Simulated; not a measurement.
# Calculated records

## KF (model cell, started as layered BN type): relaxing the cell for a phonon run

It takes space group P6_3/mmc (No. 194, hexagonal). Conventional cell: a = 4.549 Å, b = 4.549 Å, c = 5.373 Å, α = 90.00°, β = 90.00°, γ = 120.00°. Nearest to K lie 5 F at 2.63 to 2.69 Å. F has 5 K at 2.63 to 2.69 Å nearest. Farther neighbours and most contacts between anions are not listed.

```xyz
4
Lattice="4.5488 0.0000 0.0000 -2.2744 3.9394 0.0000 0.0000 0.0000 5.3729" Properties=species:S:1:pos:R:3 pbc="T T T"
K     0.0000    2.6263    1.3432
K     2.2744    1.3131    4.0297
F     2.2744    1.3131    1.3432
F     0.0000    2.6263    4.0297
```

* method: DFT PBE, scalar-relativistic, plane waves, PAW; PAW set soft_1
* program: unnamed code
* settings of one run: cutoff 420 eV, 6×6×4 k-mesh, fixed occupations, PAW set soft 1
* cost: 3 runs, 8.1 s in all on 4 threads of Intel Xeon Platinum 8488C (Sapphire Rapids), shared host (the runs of this entry)
* notes: The structure was built from a prototype and need not be the compound’s stable phase. The starting cell was built on a prototype and not taken from a measurement, so the phase need not exist.
* space group after relaxation (within 0.01 Å): P6_3/mmc
* lattice constant a: 4.549 Å
* lattice constant b: 4.549 Å
* lattice constant c: 5.373 Å
* volume per atom: 24.1 Å³
* gap on the k-mesh: 5.24 eV

The forces vanish by symmetry and the pressure is 0.005 GPa, within the tolerances set. The cell now holds 24.07 Å³/atom. The relaxation keeps the symmetry of its start, so it says nothing on stability against lower symmetry.

### RbH (model cell, started as layered BN type): relaxing the cell for a phonon run

Symmetry: P6_3/mmc, No. 194, hexagonal system. The conventional cell has a = 4.955 Å, b = 4.955 Å, c = 5.889 Å, α = 90.00°, β = 90.00°, γ = 120.00°. Nearest to Rb lie 5 H at 2.86 to 2.94 Å. Nearest to H lie 5 Rb at 2.86 to 2.94 Å. Farther neighbours are not listed.

```
Rb H
1.0
     4.95516    0.00000    0.00000
    -2.47758    4.29129    0.00000
     0.00000    0.00000    5.88879
Rb H
2 2
Direct
  0.33333 0.66667 0.25000
  0.66667 0.33333 0.75000
  0.66667 0.33333 0.25000
  0.33333 0.66667 0.75000
```

| Property | Result |
| --- | --- |
| method | DFT PBEsol, scalar-relativistic, plane waves, PAW; PAW set soft_1 |
| program | unnamed code |
| settings of one run | cutoff 420 eV, 6×6×4 k-mesh, fixed occupations, PAW set soft 1 |
| cost | 3 runs, 12 s in all on 4 threads of Intel Xeon Platinum 8488C (Sapphire Rapids), shared host (the runs of this entry) |
| notes | The structure was built from a prototype and need not be the compound’s stable phase. The PAW files were made for PBE and serve the other functionals too. The starting cell was built on a prototype and not taken from a measurement, so the phase need not exist. |
| space group after relaxation (within 0.01 Å) | P6_3/mmc |
| lattice constant a | 4.955 Å |
| lattice constant b | 4.955 Å |
| lattice constant c | 5.889 Å |
| volume per atom | 31.3 Å³ |
| gap on the k-mesh | 3.15 eV |

The forces vanish by symmetry and the pressure is 0.000 GPa, within the tolerances set. The cell now holds 31.30 Å³/atom. The relaxation keeps the symmetry of its start, so it says nothing on stability against lower symmetry.

[Logs are printed without paths, hosts, clocks, repeated set-up lines and the standing remarks that a program may print on its own settings, such as how far it seeks lower states.]

[Hosts, paths, dates, database ids (printed as entryN), source tags and the programs' standing remarks are cut or masked in the printed files.]
